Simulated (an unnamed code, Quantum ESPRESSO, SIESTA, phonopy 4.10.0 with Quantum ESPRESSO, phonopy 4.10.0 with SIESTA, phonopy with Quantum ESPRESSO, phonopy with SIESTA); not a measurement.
# KNb (Pm-3m): converging finite-displacement phonons

Aim: how the phonons of KNb (Pm-3m) from displaced cells move with one setting.

Calculated with Quantum ESPRESSO 7.5; DFT PBE, scalar-relativistic, plane waves, JTH PAW pseudopotentials (first level).

Most raw output is cut from this account.

The structure was built from a prototype and need not be the compound's stable phase.

### Step 1. The starting structure

Symmetry: Pm-3m, No. 221, cubic system. The conventional cell has a = 4.405 Å, b = 4.405 Å, c = 4.405 Å, α = 90.00°, β = 90.00°, γ = 90.00°. Nearest to K lie 8 Nb at 3.82 Å. Nb has 8 K at 3.82 Å nearest. Farther neighbours are not listed.

### Step 2. A probe with smearing

A cheap run with smearing and empty bands tells whether the crystal has a gap, which sets the smearing width and the k meshes later on.

This step: DFT PBE, scalar-relativistic, plane waves, PAW; PAW set soft_1 (unnamed code).

input.yaml reads:

```yaml
crystal:
  lattice:
    - [4.40543406, 0.0, 0.0]
    - [0.0, 4.40543406, 0.0]
    - [0.0, 0.0, 4.40543406]
  atoms:
    - { symbol: K, position: [0.0, 0.0, 0.0] }
    - { symbol: Nb, position: [0.5, 0.5, 0.5] }
kpoints:
  mp_grid: { grid: [4, 4, 4] }
hamiltonian:
  xc: pbe
  pseudopotentials: { kind: paw, paw: { folder: soft_1 } }
scf:
  occupations: { method: gaussian, width: 0.1 }
output:
  forces: true
  stress: true
  eigenvalues: true
```

Command:

```sh
$ dft run input.yaml --threads 4 --pin off --max-ram 9216MiB --backend cpu --events-out ev --progress --plain --runs-dir out
```

Run time: 0.36 s. Hardware: 4 threads of Arm Neoverse V2, shared host; peak memory 0.31 GiB.

Numbers from this step:

```yaml
pressure: -4.797 GPa
volume_per_atom: 42.75 Å³
gap_on_the_k_mesh: 0 eV
```

No gap opens on this mesh, so smearing is kept; the start stands at -4.8 GPa.

### Step 3. The level's own cell, Quantum ESPRESSO PBE

A level has its own equilibrium cell, which is sought here; levels that aren't relaxed below take the first one's cell. Plane waves with JTH PAW potentials: the basis doesn't move with the atoms and converges with the cutoff.

This step: DFT PBE, scalar-relativistic, plane waves, JTH PAW pseudopotentials (Quantum ESPRESSO 7.5).

relax.py reads:

```python
import os
import numpy as np
from ase.io import read, write
from ase.calculators.espresso import Espresso, EspressoProfile
from ase.constraints import FixSymmetry
from ase.optimize import BFGS
from ase.filters import FrechetCellFilter

def calculator(label):
    return Espresso(profile=EspressoProfile(command='mpirun -n 4 pw.x -nk 4', pseudo_dir=os.path.abspath('pseudo')), directory=label,
                    pseudopotentials={'K': 'K.upf', 'Nb': 'Nb.upf'}, kpts=(10, 10, 10),
                    input_data=dict(ecutwfc=54.0, ecutrho=270.0, occupations='smearing', smearing='fd', degauss=0.00735, conv_thr=1e-10,
                                    mixing_beta=0.7, electron_maxstep=200, tprnfor=True, tstress=True, disk_io='none'))

atoms = read('POSCAR')
atoms.set_constraint(FixSymmetry(atoms, symprec=1e-3))
atoms.calc = calculator('relax')
opt = BFGS(FrechetCellFilter(atoms), trajectory='relax.traj')
if not opt.run(fmax=0.002, steps=80):
    raise RuntimeError('relaxation not converged')
print('cell', atoms.cell.cellpar().round(4), 'volume per atom', round(atoms.get_volume() / len(atoms), 4))
```

POSCAR reads:

```
K  Nb
 1.0000000000000000
     4.4054340600000002    0.0000000000000000    0.0000000000000000
     0.0000000000000000    4.4054340600000002    0.0000000000000000
     0.0000000000000000    0.0000000000000000    4.4054340600000002
 K   Nb 
   1   1
Direct
  0.0000000000000000  0.0000000000000000  0.0000000000000000
  0.5000000000000000  0.5000000000000000  0.5000000000000000
```

Command:

```sh
$ python relax.py
```

The steps of the relaxation:

| step | energy less that of the first step (eV) | volume (Å³) |
| --- | --- | --- |
| 1 | 0.0000 | 85.50 |
| 2 | -0.0627 | 83.29 |
| 3 | -0.5383 | 61.70 |
| 4 | -0.5506 | 56.00 |
| 5 | -0.5565 | 58.04 |
| 6 | -0.5565 | 57.92 |

| cell as run | before | after | change |
| --- | --- | --- | --- |
| a (Å) | 4.405 | 3.869 | -12.2 % |
| b (Å) | 4.405 | 3.869 | -12.2 % |
| c (Å) | 4.405 | 3.869 | -12.2 % |
| volume (Å³/atom) | 42.75 | 28.96 | -32.3 % |

Final coordinates:

```cif
data_structure
_symmetry_space_group_name_H-M 'P 1'
_symmetry_Int_Tables_number 1
_cell_length_a 3.8692
_cell_length_b 3.8692
_cell_length_c 3.8692
_cell_angle_alpha 90.000
_cell_angle_beta 90.000
_cell_angle_gamma 90.000
_cell_volume 57.92
loop_
_atom_site_label
_atom_site_type_symbol
_atom_site_fract_x
_atom_site_fract_y
_atom_site_fract_z
_atom_site_occupancy
K1 K 0.00000 0.00000 0.00000 1
Nb2 Nb 0.50000 0.50000 0.50000 1
```

Worked out from the results:

```yaml
volume_per_atom: 28.96 Å³
```

The cutoff is raised for this step, since the stress converges more slowly than the forces and a low one would shrink the cell.

### Step 4. Forces on displaced atoms, Quantum ESPRESSO PBE (own cell)

At the zone centre all cells move alike, so single atoms of the unit cell are moved, by 0.02 Å along the few directions that symmetry leaves unlike. A plane-wave run of another program serves as the yardstick of the series.

forces.py reads:

```python
import os
import numpy as np
from ase.io import read, write
from ase.calculators.espresso import Espresso, EspressoProfile
from glob import glob

def calculator(label):
    return Espresso(profile=EspressoProfile(command='mpirun -n 4 pw.x -nk 4', pseudo_dir=os.path.abspath('pseudo')), directory=label,
                    pseudopotentials={'K': 'K.upf', 'Nb': 'Nb.upf'}, kpts=(10, 10, 10),
                    input_data=dict(ecutwfc=40.0, ecutrho=200.0, occupations='smearing', smearing='fd', degauss=0.00735, conv_thr=1e-10,
                                    mixing_beta=0.7, electron_maxstep=200, tprnfor=True, tstress=False, disk_io='none'))

forces = []
for name in sorted(glob('POSCAR-*')):
    atoms = read(name, format='vasp')
    atoms.calc = calculator(name.replace('POSCAR', 'disp'))
    forces.append(atoms.get_forces())
    print(name, 'energy', round(atoms.get_potential_energy(), 6), 'eV  largest force', round(float(abs(forces[-1]).max()), 5), 'eV/A', flush=True)
np.save('forces.npy', np.array(forces))
```

POSCAR reads:

```
K  Nb
 1.0000000000000000
     3.8691700999999985    0.0000000000000000    0.0000000000000000
     0.0000000000000000    3.8691700999999985    0.0000000000000000
     0.0000000000000000    0.0000000000000000    3.8691700999999985
 K   Nb 
   1   1
Direct
  0.0000000000000000  0.0000000000000000  0.0000000000000000
  0.5000000000000000  0.5000000000000000  0.5000000000000000
```

displace.py reads:

```python
import phonopy
from phonopy.interface.calculator import read_crystal_structure, write_supercells_with_displacements

cell, info = read_crystal_structure('POSCAR', interface_mode='vasp')
ph = phonopy.Phonopy(cell, supercell_matrix=[1, 1, 1], primitive_matrix='P')
ph.generate_displacements(distance=0.02)
write_supercells_with_displacements('vasp', ph.supercell, ph.supercells_with_displacements)
ph.save('phonopy_disp.yaml')
print(len(ph.supercells_with_displacements), 'displaced supercells of', len(ph.supercell), 'atoms')
```

Command:

```sh
$ python displace.py
$ python forces.py
```

The largest force component is 0.054 eV/Å. The forces are taken at 40 Ry, well under the cutoff of the relaxation, so they carry a larger basis error.

### Step 5. From forces to phonons, Quantum ESPRESSO PBE (own cell)

Forces over shifts give the constants, symmetry fills in the rest, and the drift of the forces is removed so that the acoustic modes vanish at Γ.

phonons.py reads:

```python
import numpy as np
import phonopy

ph = phonopy.load('phonopy_disp.yaml', produce_fc=False, is_nac=False)
f = np.load('forces.npy')
ph.forces = f - f.mean(axis=1, keepdims=True)
ph.produce_force_constants()
ph.symmetrize_force_constants()
ph.run_qpoints([[0, 0, 0]])
print('THz', np.round(ph.qpoints.frequencies[0], 3))
ph.set_irreps([0, 0, 0], degeneracy_tolerance=0.05)
ph.show_irreps()
```

Command:

```sh
$ python phonons.py
```

Worked out from the results:

- highest optical zone-centre mode (no LO-TO term): 163.1 cm⁻¹
- lowest optical zone-centre mode: 163.1 cm⁻¹

No LO-TO term; unit eigenvectors of the mass-weighted matrix. The modes at Γ (shares of kinetic energy by element, %):

| mode | frequency (cm⁻¹) | symmetry | K % | Nb % |
| --- | --- | --- | --- | --- |
| 1 | 0.0 | T1u | 30 | 70 |
| 2 | 0.0 | T1u | 30 | 70 |
| 3 | 0.0 | T1u | 30 | 70 |
| 4 | 163.1 | T1u | 70 | 30 |
| 5 | 163.1 | T1u | 70 | 30 |
| 6 | 163.1 | T1u | 70 | 30 |

Displacements in mode 4 (163.1 cm⁻¹), the largest set to 1:
```
K1   1.00  0.00  0.00
Nb2 -0.42  0.00  0.00
```

The lowest optical mode at Γ lies at 163 cm⁻¹.

### Step 6. Displaced cells, cutoff 600 Ry

The cutoff sets the plane-wave basis or, with atomic orbitals, the real-space grid on which the energy ripples as atoms move; second derivatives magnify both errors, so it is scanned. Strictly confined atomic orbitals (SZ) keep the basis small; forces then carry an error of the basis and a ripple from the real-space grid.

This step: DFT PBE, numerical atomic orbitals (SZ), PseudoDojo norm-conserving pseudopotentials converted to PSML (SIESTA 5.4.2).

forces.py reads:

```python
import os
import numpy as np
from ase.io import read, write
from ase.units import Rydberg
from ase.calculators.siesta import Siesta
from ase.calculators.siesta.parameters import Species
from glob import glob

def calculator(label):
    return Siesta(label='siesta', directory=label, command='mpirun -n 4 siesta < PREFIX.fdf > PREFIX.out', xc='PBE', basis_set='SZ',
                  energy_shift=0.02 * Rydberg, mesh_cutoff=600 * Rydberg, spin='non-polarized', pseudo_path=os.path.abspath('pseudo'), symlink_pseudos=True,
                  species=[Species(symbol=e, basis_set='SZ', pseudopotential=e + '.psml') for e in ['K', 'Nb']],
                  fdf_arguments={'kgrid.MonkhorstPack': ['12 0 0 0.0', '0 12 0 0.0', '0 0 12 0.0'], 'SCF.DM.Tolerance': 1e-6, 'MaxSCFIterations': 200, 'SCF.MustConverge': True,
                                 'ElectronicTemperature': '0.1 eV', 'SCF.Mixer.Weight': 0.2, 'SCF.Mixer.History': 8, 'Diag.ParallelOverK': True})

forces = []
for name in sorted(glob('POSCAR-*')):
    atoms = read(name, format='vasp')
    atoms.calc = calculator(name.replace('POSCAR', 'disp'))
    forces.append(atoms.get_forces())
    print(name, 'energy', round(atoms.get_potential_energy(), 6), 'eV  largest force', round(float(abs(forces[-1]).max()), 5), 'eV/A', flush=True)
np.save('forces.npy', np.array(forces))
```

POSCAR is that of step 4.

displace.py is that of step 4.

Command:

```sh
$ python displace.py
$ python forces.py
```

The largest force component is 0.079 eV/Å.

### Step 7. From forces to phonons, cutoff 600 Ry

phonons.py is that of step 5.

Command:

```sh
$ python phonons.py
```

The highest optical mode goes from 163 cm⁻¹ in the first run to 195 cm⁻¹ in the same cell.

### Step 8. Side by side: Quantum ESPRESSO PBE JTH PAW 40 (own cell) and SIESTA PBE SZ, grid 600 Ry

Both runs label their modes, so like is set beside like.

Worked out from the results:

```
root-mean-square difference : 32.2 cm⁻¹
largest difference          : 32.2 cm⁻¹
```

Optical modes, paired by symmetry label. Frequencies side by side, by row:

| q (reciprocal lattice) | mode | Quantum ESPRESSO PBE JTH PAW 40 (own cell) (cm⁻¹) | SIESTA PBE SZ, grid 600 Ry (cm⁻¹) |
| --- | --- | --- | --- |
| 0 0 0 | 4 | 163.1 | 195.3 |
| 0 0 0 | 5 | 163.1 | 195.3 |
| 0 0 0 | 6 | 163.1 | 195.3 |

The largest difference on the solved modes is 32.2 cm⁻¹, 20 % of the first level's highest frequency, on a mode that goes from 163 to 195 cm⁻¹.

### Step 9. Forces on displaced atoms, cutoff 80 Ry

forces.py, as its differences from that of step 6:

```diff
@@ -10,3 +10,3 @@
     return Siesta(label='siesta', directory=label, command='mpirun -n 4 siesta < PREFIX.fdf > PREFIX.out', xc='PBE', basis_set='SZ',
-                  energy_shift=0.02 * Rydberg, mesh_cutoff=600 * Rydberg, spin='non-polarized', pseudo_path=os.path.abspath('pseudo'), symlink_pseudos=True,
+                  energy_shift=0.02 * Rydberg, mesh_cutoff=80 * Rydberg, spin='non-polarized', pseudo_path=os.path.abspath('pseudo'), symlink_pseudos=True,
                   species=[Species(symbol=e, basis_set='SZ', pseudopotential=e + '.psml') for e in ['K', 'Nb']],
```

POSCAR is that of step 6.

displace.py is that of step 6.

Command:

```sh
$ python displace.py
$ python forces.py
```

The largest force component is 0.077 eV/Å.

### Step 10. From forces to phonons, cutoff 80 Ry

phonons.py is that of step 7.

Command:

```sh
$ python phonons.py
```

The highest optical mode goes from 163 cm⁻¹ in the first run to 193 cm⁻¹ in the same cell.

### Step 11. Side by side: Quantum ESPRESSO PBE JTH PAW 40 (own cell) and SIESTA PBE SZ, grid 80 Ry

Numbers from this step:

* root-mean-square difference: 30 cm⁻¹
* largest difference: 30 cm⁻¹

Optical modes, paired by symmetry label. Frequencies side by side, by row:

| q (reciprocal lattice) | mode | Quantum ESPRESSO PBE JTH PAW 40 (own cell) (cm⁻¹) | SIESTA PBE SZ, grid 80 Ry (cm⁻¹) |
| --- | --- | --- | --- |
| 0 0 0 | 4 | 163.1 | 193.1 |
| 0 0 0 | 5 | 163.1 | 193.1 |
| 0 0 0 | 6 | 163.1 | 193.1 |

The largest difference on the solved modes is 30.0 cm⁻¹, 18 % of the first level's highest frequency, on a mode that goes from 163 to 193 cm⁻¹.

### Step 12. Forces on displaced atoms, cutoff 150 Ry

forces.py, as its differences from that of step 9:

```diff
@@ -10,3 +10,3 @@
     return Siesta(label='siesta', directory=label, command='mpirun -n 4 siesta < PREFIX.fdf > PREFIX.out', xc='PBE', basis_set='SZ',
-                  energy_shift=0.02 * Rydberg, mesh_cutoff=80 * Rydberg, spin='non-polarized', pseudo_path=os.path.abspath('pseudo'), symlink_pseudos=True,
+                  energy_shift=0.02 * Rydberg, mesh_cutoff=150 * Rydberg, spin='non-polarized', pseudo_path=os.path.abspath('pseudo'), symlink_pseudos=True,
                   species=[Species(symbol=e, basis_set='SZ', pseudopotential=e + '.psml') for e in ['K', 'Nb']],
```

POSCAR is that of step 9.

displace.py is that of step 9.

Command:

```sh
$ python displace.py
$ python forces.py
```

The largest force component is 0.078 eV/Å.

### Step 13. From forces to phonons, cutoff 150 Ry

phonons.py is that of step 10.

Command:

```sh
$ python phonons.py
```

The highest optical mode goes from 163 cm⁻¹ in the first run to 194 cm⁻¹ in the same cell.

### Step 14. The two compared: Quantum ESPRESSO PBE JTH PAW 40 (own cell) and SIESTA PBE SZ, grid 150 Ry

Numbers from this step:

- root-mean-square difference: 30.54 cm⁻¹
- largest difference: 30.54 cm⁻¹

Optical modes, paired by symmetry label. Frequencies side by side, by row:

| q (reciprocal lattice) | mode | Quantum ESPRESSO PBE JTH PAW 40 (own cell) (cm⁻¹) | SIESTA PBE SZ, grid 150 Ry (cm⁻¹) |
| --- | --- | --- | --- |
| 0 0 0 | 4 | 163.1 | 193.7 |
| 0 0 0 | 5 | 163.1 | 193.7 |
| 0 0 0 | 6 | 163.1 | 193.7 |

The largest difference on the solved modes is 30.5 cm⁻¹, 19 % of the first level's highest frequency, on a mode that goes from 163 to 194 cm⁻¹.

### Step 15. Forces on displaced atoms, cutoff 250 Ry

forces.py, as its differences from that of step 12:

```diff
@@ -10,3 +10,3 @@
     return Siesta(label='siesta', directory=label, command='mpirun -n 4 siesta < PREFIX.fdf > PREFIX.out', xc='PBE', basis_set='SZ',
-                  energy_shift=0.02 * Rydberg, mesh_cutoff=150 * Rydberg, spin='non-polarized', pseudo_path=os.path.abspath('pseudo'), symlink_pseudos=True,
+                  energy_shift=0.02 * Rydberg, mesh_cutoff=250 * Rydberg, spin='non-polarized', pseudo_path=os.path.abspath('pseudo'), symlink_pseudos=True,
                   species=[Species(symbol=e, basis_set='SZ', pseudopotential=e + '.psml') for e in ['K', 'Nb']],
```

POSCAR is that of step 12.

displace.py is that of step 12.

Command:

```sh
$ python displace.py
$ python forces.py
```

The largest force component is 0.077 eV/Å.

### Step 16. Force constants by phonopy, cutoff 250 Ry

phonons.py is that of step 13.

Command:

```sh
$ python phonons.py
```

The highest optical mode goes from 163 cm⁻¹ in the first run to 194 cm⁻¹ in the same cell.

### Step 17. Side by side: Quantum ESPRESSO PBE JTH PAW 40 (own cell) and SIESTA PBE SZ, grid 250 Ry

Worked out from the results:

```
root-mean-square difference : 31.37 cm⁻¹
largest difference          : 31.37 cm⁻¹
```

Optical modes, paired by symmetry label. Frequencies side by side, by row:

| q (reciprocal lattice) | mode | Quantum ESPRESSO PBE JTH PAW 40 (own cell) (cm⁻¹) | SIESTA PBE SZ, grid 250 Ry (cm⁻¹) |
| --- | --- | --- | --- |
| 0 0 0 | 4 | 163.1 | 194.5 |
| 0 0 0 | 5 | 163.1 | 194.5 |
| 0 0 0 | 6 | 163.1 | 194.5 |

The largest difference on the solved modes is 31.4 cm⁻¹, 19 % of the first level's highest frequency, on a mode that goes from 163 to 194 cm⁻¹.

### Step 18. Forces on displaced atoms, cutoff 400 Ry

forces.py, as its differences from that of step 15:

```diff
@@ -10,3 +10,3 @@
     return Siesta(label='siesta', directory=label, command='mpirun -n 4 siesta < PREFIX.fdf > PREFIX.out', xc='PBE', basis_set='SZ',
-                  energy_shift=0.02 * Rydberg, mesh_cutoff=250 * Rydberg, spin='non-polarized', pseudo_path=os.path.abspath('pseudo'), symlink_pseudos=True,
+                  energy_shift=0.02 * Rydberg, mesh_cutoff=400 * Rydberg, spin='non-polarized', pseudo_path=os.path.abspath('pseudo'), symlink_pseudos=True,
                   species=[Species(symbol=e, basis_set='SZ', pseudopotential=e + '.psml') for e in ['K', 'Nb']],
```

POSCAR is that of step 15.

displace.py is that of step 15.

Command:

```sh
$ python displace.py
$ python forces.py
```

The largest force component is 0.080 eV/Å.

### Step 19. Force constants by phonopy, cutoff 400 Ry

phonons.py is that of step 16.

Command:

```sh
$ python phonons.py
```

The highest optical mode goes from 163 cm⁻¹ in the first run to 196 cm⁻¹ in the same cell.

### Step 20. The two compared: Quantum ESPRESSO PBE JTH PAW 40 (own cell) and SIESTA PBE SZ, grid 400 Ry

Numbers from this step:

- root-mean-square difference: 32.5 cm⁻¹
- largest difference: 32.5 cm⁻¹

Optical modes, paired by symmetry label. Frequencies side by side, by row:

| q (reciprocal lattice) | mode | Quantum ESPRESSO PBE JTH PAW 40 (own cell) (cm⁻¹) | SIESTA PBE SZ, grid 400 Ry (cm⁻¹) |
| --- | --- | --- | --- |
| 0 0 0 | 4 | 163.1 | 195.6 |
| 0 0 0 | 5 | 163.1 | 195.6 |
| 0 0 0 | 6 | 163.1 | 195.6 |

The largest difference on the solved modes is 32.5 cm⁻¹, 20 % of the first level's highest frequency, on a mode that goes from 163 to 196 cm⁻¹.

### Step 21. All levels side by side

Results are set side by side.

Optical modes at the zone centre, no LO-TO term. Levels:

| level | volume (Å³/atom) | highest (cm⁻¹) | median (cm⁻¹) | lowest optical (cm⁻¹) | imaginary modes |
| --- | --- | --- | --- | --- | --- |
| Quantum ESPRESSO PBE JTH PAW 40 (own cell) | 28.96 | 163.1 | 163.1 | 163.1 | 0 |
| SIESTA PBE SZ, grid 600 Ry | 28.96 | 195.3 | 195.3 | 195.3 | 0 |
| SIESTA PBE SZ, grid 80 Ry | 28.96 | 193.1 | 193.1 | 193.1 | 0 |
| SIESTA PBE SZ, grid 150 Ry | 28.96 | 193.7 | 193.7 | 193.7 | 0 |
| SIESTA PBE SZ, grid 250 Ry | 28.96 | 194.5 | 194.5 | 194.5 | 0 |
| SIESTA PBE SZ, grid 400 Ry | 28.96 | 195.6 | 195.6 | 195.6 | 0 |

The highest mode spans 163.1 to 195.6 cm⁻¹ over the rows.

### Step 22. Outcome

```json
{"space group after relaxation": "Pm-3m", "highest and lowest optical mode, Quantum ESPRESSO PBE JTH PAW 40 (own cell)": "163 and 163 cm⁻¹", "highest and lowest optical mode, SIESTA PBE SZ, grid 600 Ry": "195 and 195 cm⁻¹", "highest and lowest optical mode, SIESTA PBE SZ, grid 80 Ry": "193 and 193 cm⁻¹", "highest and lowest optical mode, SIESTA PBE SZ, grid 150 Ry": "194 and 194 cm⁻¹", "highest and lowest optical mode, SIESTA PBE SZ, grid 250 Ry": "194 and 194 cm⁻¹", "highest and lowest optical mode, SIESTA PBE SZ, grid 400 Ry": "196 and 196 cm⁻¹", "highest optical zone-centre mode (no LO-TO term) (first level)": "163.1 cm⁻¹"}
```

**Reading.** Beside grid 600 Ry, grid 150 Ry, grid 250 Ry and grid 400 Ry hold all modes within the tolerance of 2 cm⁻¹, while grid 80 Ry moves one by 2.2 cm⁻¹. Against the plane-wave reference grid 600 Ry misses by 20 % of its highest frequency (root mean square), an offset that the series doesn't resolve (program, basis, potentials). With Quantum ESPRESSO PBE the optical modes of KNb at the zone centre lie at 163 cm⁻¹, so it is stable at Γ. No row of the table has an imaginary mode at the zone centre; other wavevectors were not solved. All members share one cell. These are harmonic frequencies at zero temperature: anharmonic shifts and linewidths and thermal expansion are left out. In a metal the frequencies hang on the k mesh and the smearing, most of all near Kohn anomalies. The structure is a hypothetical one, built on a prototype. The electrons are smeared by 0.1 eV in the forces, which acts like an electron temperature; in a metal or semimetal, modes can move by several per cent with it and with the k mesh.

[Host names and launcher messages were left out of these logs when they were recorded.]

[Logs are printed without paths, hosts, clocks, repeated set-up lines and the standing remarks that a program may print on its own settings, such as how far it seeks lower states.]

[Hosts, paths, dates, database ids (printed as entryN), source tags and the programs' standing remarks are cut or masked in the printed files.]
